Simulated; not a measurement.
# Graphene with a substitutional Al in every 18 sites: bands and core levels, part 4 of 5

What would XPS and angle-resolved spectra of graphene with a substitutional Al in every 18 sites look like?

DFT, PBE, plane-wave PAW, default files, scalar-relativistic.

So far, work function, upper face (eV): step 2 (the plain sheet) 4.25; step 3 (relaxation) 3.99.

In doubt: the core-hole state may not be the lowest (step 5), which bears on core levels.

### 4. Bands, DOS and potential (continued)

Maxima picked by a test of local sharpness, so broad peaks and shoulders can be missing; peaks within 0.45 eV of a curve's cut are left out. Valence peaks, by row, the first 40 of 66 rows:

```csv
photon energy (eV),binding energy (eV),height (% of the maximum within 13 eV),main shell,its share (%)
21.2,10.65,30.31,C 2p,90.56
21.2,9.7,34.61,C 2p,92.84
21.2,8.4,47.28,C 2p,95.12
21.2,7.45,51.69,C 2p,96.68
21.2,6.3,81.5,C 2p,98.79
21.2,5.55,100,C 2p,99.14
21.2,3.85,77.43,C 2p,99.28
21.2,2.65,55.71,C 2p,99.19
21.2,1.9,59.43,C 2p,99.45
21.2,0.55,66.87,C 2p,98.21
40.8,14.15,36.66,C 2p,53.05
40.8,13.55,33.76,C 2p,52.42
40.8,12.6,32.83,C 2p,60.7
40.8,11.6,42.44,C 2p,75.6
40.8,10.65,36.4,C 2p,73.72
40.8,9.7,39.51,C 2p,79.8
40.8,8.4,50.88,C 2p,84.56
40.8,7.45,54.7,C 2p,89.66
40.8,6.3,81.34,C 2p,96.14
40.8,5.55,100,C 2p,97.11
40.8,3.85,80.84,C 2p,97.36
40.8,2.65,58.62,C 2p,96.86
40.8,1.95,60.44,C 2p,97.71
40.8,0.55,79.1,C 2p,93.47
900,18.4,164.5,C 2s,98.36
900,17.85,118.3,C 2s,97.86
900,17,152.2,C 2s,96.79
900,15.9,140.1,C 2s,96.16
900,15.05,120.2,C 2s,95.83
900,14.15,140.2,C 2s,95.09
900,13.6,128,C 2s,95.5
900,12.6,100,C 2s,92.01
900,11.6,88.33,C 2s,88.76
900,10.6,80.02,C 2s,88.09
900,9.75,70.56,C 2s,85.89
900,8.5,72.61,C 2s,78.09
900,7.5,57.37,C 2s,71.99
900,6.95,56.56,C 2s,63.88
1487,18.4,168.6,C 2s,98.62
1487,17.85,120.9,C 2s,98.41
```

From the Fermi level. Table of planar mean, electrostatic potential by z:

```csv
z (Å),"planar mean, electrostatic potential (eV)"
0.0,4.33
0.5,4.66
1.0,4.96
1.5,4.97
2.0,4.97
2.5,4.97
3.0,4.96
3.5,4.96
4.0,4.96
4.5,4.95
5.0,4.88
5.5,4.48
6.0,2.34
6.5,-9.48
7.0,-23.1
7.5,-9.35
8.0,0.742
8.5,2.49
9.0,2.94
9.5,3.63
10.0,3.87
10.5,3.95
11.0,3.98
11.5,3.99
12.0,3.99
12.5,3.99
13.0,3.99
13.5,3.99
14.0,3.99
```

The intensity has structure finer than the step of the table below, so its rows give means over 1 eV, whole bins alone (the curve runs from -20.6 to 1.43 eV). Peaks (eV: height): Al K-beta -0.6: 99.8; Al K-beta, E along x -0.7: 69.9; Al K-beta, E along y -0.7: 69.9; Al K-beta, E along z -0.5: 169; Al L2,3 -8.6: 34.4, -5.3: 97.6, -4.1: 89.7, -0.4: 69.8.

Shapes are the site's partial DOS without matrix elements, which overweights lines from ligand s bands. Table of intensity by emission energy less the core level's binding energy, zero at the Fermi level; means over each step; 7 of 9 lines; values in % of the unpolarised maximum:

```
emission energy less the core level's binding energy (eV)  Al K-beta  Al K-beta, E along x  Al K-beta, E along y  Al K-beta, E along z  Al L2,3    C K  C K, E along x
                                                      -20      0.392                 0.382                 0.382                 0.412  0.00361  0.122           0.163
                                                      -19       2.62                  2.27                  2.27                  3.30     2.40   1.06            1.50
                                                      -18       5.64                  6.03                  6.04                  4.86     3.35   5.96            8.72
                                                      -17       6.05                  6.37                  6.37                  5.40     4.73   9.97            14.7
                                                      -16       6.23                  7.04                  7.05                  4.60     5.22   13.2            19.5
                                                      -15       3.84                  4.44                  4.44                  2.64     2.39   13.2            19.6
                                                      -14       5.25                  6.02                  6.03                  3.71     6.42   18.1            26.6
                                                      -13       3.59                  3.85                  3.85                  3.06     6.41   14.8            21.9
                                                      -12       3.96                  4.47                  4.47                  2.95     6.54   21.7            32.0
                                                      -11       3.83                  4.57                  4.57                  2.35     5.72   25.5            37.6
                                                      -10       4.09                  4.82                  4.82                  2.64     9.41   25.8            37.6
                                                       -9       3.93                  4.64                  4.64                  2.51     13.5   28.4            41.1
                                                       -8       5.58                  7.20                  7.20                  2.34     14.4   40.1            57.2
                                                       -7       4.97                  6.29                  6.29                  2.32     20.4   57.4            67.0
                                                       -6       6.24                  7.63                  7.62                  3.48     25.8   83.6            84.0
                                                       -5      10.00                  11.9                  11.9                  6.18     76.1   80.0            74.7
                                                       -4       16.4                  20.0                  20.0                  9.18     71.5   67.8            54.4
                                                       -3       22.0                  27.0                  27.0                  11.9     9.05   47.1            22.0
                                                       -2       32.1                  35.2                  35.2                  25.9     3.87   46.2            13.5
                                                       -1       68.8                  55.1                  55.0                  96.0     33.2   40.0            26.1
                                                        0       49.4                  28.6                  28.5                  89.7     28.9   23.2            16.0
```

Window up to 5.5 eV. Shell moments, by row:

| element | shell | occupied states an atom | centre of occupied part (eV) | rms width of occupied part (eV) | centre up to the window's top (eV) | rms width up to the window's top (eV) |
| --- | --- | --- | --- | --- | --- | --- |
| Al | 3s | 0.7891 | -5.666 | 4.113 | -3.062 | 4.89 |
| Al | 3p | 1.355 | -4.074 | 5.214 | 0.9144 | 4.801 |
| C | 2s | 0.9336 | -13.46 | 4.111 | -13.05 | 4.857 |
| C | 2p | 3.077 | -6.571 | 4.219 | -4.877 | 5.337 |

Broadened DOS, unweighted empty DOS against E, zero at the Fermi level; read off at these points:

```csv
E (eV),"broadened DOS, unweighted empty DOS (states/eV/cell)"
-0.93,1.6e-5
-0.62,0.00371
-0.33,0.138
-0.12,0.598
-0.03,0.949
0.17,1.44
0.47,0.945
0.78,1.30
0.97,2.68
1.18,3.35
1.27,3.03
1.57,1.29
1.88,0.997
2.08,1.91
2.38,4.24
2.58,4.73
2.67,4.57
2.98,3.86
3.17,3.30
3.48,2.69
3.77,4.76
4.08,5.48
4.28,4.99
4.58,6.15
4.88,7.88
```

The spectra weight each projected shell by its atomic cross section (Dirac–Hartree–Slater) and angular factor, for unpolarised light with the analyser at 54.7° from the beam. Broadening, on top of any smearing of the DOS itself: a Gaussian of 0.35 eV and a Lorentzian of 0.1 eV plus 0 times the binding energy (full widths), Fermi edge at 20 K. Each atom is damped by exp[−depth/(λ cos θ)], θ = 75° from the normal, λ from the universal curve. Curves are cut 10 eV under the photon energy, above any shell that the free atom's threshold puts out of reach, or at the lower edge of the window: 11.2 eV at 21.2 eV, 20.6 eV at 40.8 eV, 20.6 eV at 900 eV, 20.6 eV at 1486.7 eV and 20.6 eV at 5950 eV. Dipole terms alone, which is rough above 3 keV; no background, satellites or final-state effects.

How the area divides among the shells (%):

| shell | 21.2 eV | 40.8 eV | 900 eV | 1486.7 eV | 5950 eV |
| --- | --- | --- | --- | --- | --- |
| Al 3s | 0.1 | 0.4 | 3.9 | 5.1 | 9.0 |
| C 2s | 2.0 | 16.7 | 81.2 | 85.1 | 88.2 |
| C 2p | 97.8 | 82.5 | 13.6 | 8.7 | 2.3 |

Cross sections used, in Mb an electron:

```
shell  21.2 eV  40.8 eV  900 eV  1486.7 eV  5950 eV
Al 3s     0.15     0.15  0.0011     3.5e-4   1.0e-5
 C 2s     0.58     0.56  0.0012     3.1e-4   5.1e-6
 C 2p      2.7     0.84  6.3e-5     9.8e-6   4.0e-8
```

The largest force component on a free atom is 0.014 eV/Å, so the atoms are at rest for these settings too. The starting moments died away, so the state found is non-magnetic. At the Fermi level the DOS is 1.88 states/eV a cell, and on the broadened curves C 2p holds 80 % of the total there.

### 5. Core levels by total-energy differences

XPS shifts tell sites apart. Each chosen atom gets a core hole in a self-consistent pass of its own.

The input, input.yaml:

```yaml
crystal:
  lattice:
    - [7.401, 0.0, 0.0]
    - [-3.7005, 6.4094540134, 0.0]
    - [0.0, 0.0, 14.6346472873]
  atoms:
    - { symbol: Al_h, position: [0.7769688285, 0.887736464, 0.5677969442], spin: 0.3 }
    - { symbol: C, position: [0.2214821105, 0.1100163162, 0.4777047323] }
    - { symbol: C, position: [0.2212717399, 0.7763670481, 0.4647823856] }
    - { symbol: C, position: [0.4399246273, 0.8861262797, 0.477501667], spin: 0.3 }
    - { symbol: C, position: [0.8996934783, 0.1331839812, 0.4993192377], spin: 0.3 }
    - { symbol: C, position: [0.1123957785, 0.8861367597, 0.4775326077], spin: 0.3 }
    - { symbol: C, position: [0.7786075966, 0.224814068, 0.4775405833], spin: 0.3 }
    - { symbol: C, position: [0.7785877566, 0.552309295, 0.4775538789], spin: 0.3 }
    - { symbol: C, position: [0.5315625233, 0.765048084, 0.4992903852], spin: 0.3 }
    - { symbol: C, position: [0.4436305895, 0.2210674334, 0.4737178811] }
    - { symbol: C_h, position: [0.221269183, 0.4434624464, 0.4647989295] }
    - { symbol: C, position: [0.1103040863, 0.5544319687, 0.4631658155] }
    - { symbol: C_h, position: [0.4399032269, 0.5523105729, 0.4775620714], spin: 0.3 }
    - { symbol: C, position: [0.5546971483, 0.4432112208, 0.4777461916] }
    - { symbol: C, position: [0.8883697042, 0.4434500353, 0.464801164] }
    - { symbol: C_h, position: [0.8996476593, 0.7650654271, 0.4992474933], spin: 0.3 }
    - { symbol: C, position: [0.112403051, 0.2248243545, 0.4775318804], spin: 0.3 }
    - { symbol: C, position: [0.554722586, 0.1100056879, 0.4776698863] }
magnetization:
  spin_polarized: true
kpoints:
  mp_grid: { grid: [6, 6, 1] }
scf:
  occupations: { method: fermi_dirac, width: 0.03 }
  n_extra_bands: 14
hamiltonian:
  xc: pbe
  pseudopotentials: { kind: paw }
output:
  forces: true
  write_potential: true
  volumetric_format: []
  core_levels: { shells: { Al_h: "2p", C_h: "1s" }, counted_from: fermi_level }
efield:
  axis: 3
  dipole_correction: true
```

Launch:

```
> dft run input.yaml --threads 8 --pin off --max-ram 12288MiB --backend cpu --events-out ev --progress --plain --runs-dir out
```

Numbers of over 12 decimals in the logs are rounded to 6 here.

The log of the run:

```text
[...]
Crystal: 18 atoms, lattice volume = 694.215 Å³
Basis set: ecut = 420 eV, 13645 PW (Γ), exchange–correlation on 100×100×200 points (8 copies of the dense FFT grid, shifted against one another)
Bands: 50, of which v1, the nominal top of the filled ones, is band 36 counted from 1 (35 counted from 0)
Symmetry: 1 space group operations
k-points: 20 of 36 (time reversal used)
[...]
Starting moments: Σ|m| = 3 μB on 10 of 18 sites
[...]
SCF iter   1: F=—  HF=-4810.699884 eV  |F-HF|=—  |Δ(HF+E_count)|=         —  Δρ=3.73e-2 (↑3.10e-2 ↓3.73e-2)  dr2=3.70e1  dr2_m=2.63e-1  M=0.410 μB ∫|m|=0.526 μB  β_m=0.30  ethr=3.10e-3  p=0.000 e·Å  D=1.62e-9 V/Å  ΔV_dip=-0.00 eV  dr2_dipole=3.10e-1  V_vac-E_F(+/−)=8.95/8.95 eV  ⟨swp⟩=14.7  Hψ=13481  notcnv=0  defer=57
[...]
SCF iter  17: F=-4797.085856 eV  HF=-4797.085856 eV  |F-HF|=2.89e-10  |Δ(HF+E_count)|=  6.18e-11  Δρ=8.94e-8 (↑8.21e-8 ↓8.94e-8)  dr2=1.05e-10  dr2_m=1.90e-11  M=-0.000 μB ∫|m|=0.000 μB  ethr=1.00e-12  p=0.255 e·Å  D=6.65e-2 V/Å  ΔV_dip=-0.97 eV  dr2_dipole=2.94e-14  V_vac-E_F(+/−)=3.99/4.97 eV  ⟨swp⟩=6.0  Hψ=11521  notcnv=0
SCF 1 converged in 17 iterations: F = -4797.085856 eV  dr2 = 1.05e-10
[...]
── core hole 1/4: 2p of Al_h 0 ──
── 2p of Al_h 0: 70.934 eV over the cell without the hole, in 13 iterations ──
── core hole 2/4: 1s of C_h 10 ──
── 1s of C_h 10: 282.714 eV over the cell without the hole, in 17 iterations ──
── core hole 3/4: 1s of C_h 12 ──
── 1s of C_h 12: 282.612 eV over the cell without the hole, in 15 iterations ──
── core hole 4/4: 1s of C_h 15 ──
── 1s of C_h 15: 281.213 eV over the cell without the hole, in 16 iterations ──
SCF converged after 17 iterations
Magnetization: -0.0000 μB (35.5000 up, 35.5000 down)
Absolute magnetization: 0.0001 μB (∫|ρ↑−ρ↓|, with the PAW one-centre terms)
[...]
Per-site moments (μB) at R_I (Å): [(-3.1109741495086514e-6, 0.769421), (1.356133501685705e-6, 0.587831), (3.195550602424608e-7, 0.583175), (-8.521529906042004e-7, 0.579322), (1.0969233366542294e-6, 0.579303), (-8.557272135684232e-7, 0.579298), (-8.455966929539078e-7, 0.579310), (-8.566842986807563e-7, 0.579286), (1.1092805691082021e-6, 0.579292), (-8.776078675697476e-7, 0.587829), (3.238002784721232e-7, 0.583147), (-9.192289380133529e-7, 0.586855), (-8.660983232299809e-7, 0.579292), (1.3726440854285552e-6, 0.587829), (3.1230313395511673e-7, 0.583147), (1.110543875143406e-6, 0.579286), (-8.543412844488258e-7, 0.579303), (1.3528233158046849e-6, 0.587837)]
Free energy (F): -4797.085856 eV
[...]
Internal energy: -4797.079197 eV  (E = F + TS)
E sigma→0 (E₀):  -4797.082526 eV
Entropy (-TS):   -0.006659 eV (-0.370 meV/atom)
Fermi energy:    -1.851167 eV
Dipole field:    D = 0.066546 V/Å  (p = 0.255300 e·Å, saw-weighted, corrected)
Work function:   Φ+ = 3.9912 eV   Φ− = 4.9651 eV
[...]
--- Forces (eV/Å), atoms counted from 1 ---
  atom   1  Al_h    -0.00013638     0.00088767    -0.00433197
  atom   2  C        0.00735078     0.00392137    -0.00756580
  atom   3  C        0.00000568    -0.00573372    -0.00414070
  atom   4  C       -0.00282439     0.00627721     0.00304268
  atom   5  C       -0.00125436    -0.00294333     0.00551253
  atom   6  C        0.00322500     0.00517095    -0.00333473
  atom   7  C       -0.00782031    -0.00245247     0.00027392
  atom   8  C       -0.00514522    -0.00656773    -0.00316525
  atom   9  C        0.00038338     0.00247695     0.00814012
  atom  10  C       -0.00072955     0.00307916     0.00147626
  atom  11  C_h     -0.00284575     0.00234977    -0.00578910
  atom  12  C       -0.00031007    -0.00001190     0.00939993
  atom  13  C_h      0.00507141    -0.00675435    -0.00083662
  atom  14  C       -0.00001697    -0.00601567    -0.01036233
  atom  15  C        0.00293529     0.00489669    -0.00423788
  atom  16  C_h      0.00048223     0.00062184     0.01440768
  atom  17  C        0.00843431    -0.00250998     0.00419728
  atom  18  C       -0.00680471     0.00330804    -0.00270413
  max |Σ_I F_I| component: 1.81e-5 eV/Å
--- Band table (eV; the first three rows and the last of 40) ---
  k-point 0 ↑: bands = [... 32 lower, -2.6549, -2.6535, -1.4619, -1.0788, -0.8275, -0.8275, 0.9078, 2.0374, ... 10 higher]
  k-point 1 ↑: bands = [... 32 lower, -2.8031, -2.7949, -1.6782, -1.5747, -0.8222, -0.1728, 0.9146, 1.8676, ... 10 higher]
  k-point 2 ↑: bands = [... 32 lower, -3.2343, -2.7089, -2.1904, -2.0591, -0.6695, 0.5749, 0.7600, 1.2583, ... 10 higher]
  k-point 19 ↓: bands = [... 32 lower, -3.7182, -2.6034, -2.3732, -2.3178, -0.6026, 0.5737, 1.0103, 1.1373, ... 10 higher]
--- Core levels from the Fermi level (as output.core_levels.counted_from types it; a hole's nearest image at 7.4 Å) ---
  atom         alike  shell      binding/eV   shift/eV difference/eV images/eV   SCF
  Al_h 0           1     2p          70.934     +0.000        70.934         –    13
  C_h 10           1     1s         282.714     +0.000       282.714         –    17
  C_h 12           1     1s         282.612     -0.102       282.612         –    15
  C_h 15           1     1s         281.213     -1.501       281.213         –    16
  the dataset of Al_h with a 2p hole: scattering error 0.001 eV (0.004 eV in the local channel); free atom: scalar-relativistic, large and small components
  the two lines of Al_h's 2p: 2p1/2 +0.276 eV and 2p3/2 -0.138 eV off its levels, 1 : 2 in strength
  the dataset of C_h with a 1s hole: scattering error 0.003 eV (0.001 eV in the local channel); free atom: scalar-relativistic, large and small components
  Al_h 0 2p: seeded_moment_not_kept, stability_check_not_made
  C_h 10 1s: seeded_moment_not_kept, stability_check_not_made
  C_h 12 1s: seeded_moment_not_kept, stability_check_not_made
  C_h 15 1s: seeded_moment_not_kept, stability_check_not_made
```

Run time: 3 min. Hardware: 8 threads of Arm Neoverse V2, shared host; peak memory 2.4 GiB.

Levels are total-energy differences with one electron taken from the core. The electron goes to the Fermi level, so the difference is a binding energy from E_F. The hole's nearest image is 7.4 Å away.

| atom | region | shell | level (eV) | shift (eV) | potential at nucleus, shift (V) | j lines (eV) | doubts |
| --- | --- | --- | --- | --- | --- | --- | --- |
| Al1 | centre | 2p | 70.93 | - | +0.00 | 71.21 / 70.80 | seeded moment not kept, stability check not made |
| C11 | far | 1s | 282.71 | +1.50 | +1.02 | - | seeded moment not kept, stability check not made |
| C13 | next shell | 1s | 282.61 | +1.40 | +1.05 | - | seeded moment not kept, stability check not made |
| C16 | centre | 1s | 281.21 | +0.00 | +0.00 | - | seeded moment not kept, stability check not made |

Levels of p, d and f shells are means over their two j lines, weighted by degeneracy; the splitting comes from the atom's own solve. Shifts count from the last listed atom of each element. A higher potential at the nucleus binds core electrons more tightly, so that column is a rough initial-state shift.

The C 1s lines of the listed atoms alone (other atoms of the cell aren't counted), as Gaussians 0.5 eV wide, no depth weighting. Intensity against C 1s level; read off at these points:

```
C 1s level (eV)  intensity (%)
         280.20         6.0e-4
         280.40         0.0343
         280.60          0.802
         280.80           7.79
         281.00           31.1
         281.20           51.4
         281.40           34.9
         281.60           9.78
         281.80           1.17
         282.00           1.05
         282.20           10.6
         282.40           48.5
         282.60           95.9
         282.67          100.0
         282.80           82.2
         283.00           30.5
         283.20           4.88
         283.40          0.334
         283.60        0.00970
```

No moment survives the cycle: this start ends non-magnetic.

[end of part 4 of 5]

[Logs are printed without paths, hosts, clocks, repeated set-up lines and the standing remarks that a program may print on its own settings, such as how far it seeks lower states.]

[Hosts, paths, dates, database ids (printed as entryN), source tags and the programs' standing remarks are cut or masked in the printed files.]

[Maps of the electrostatic potential energy from the program leave out the sawtooth potential of an applied field or a dipole correction, so their vacuum need not be flat; work functions include it.]
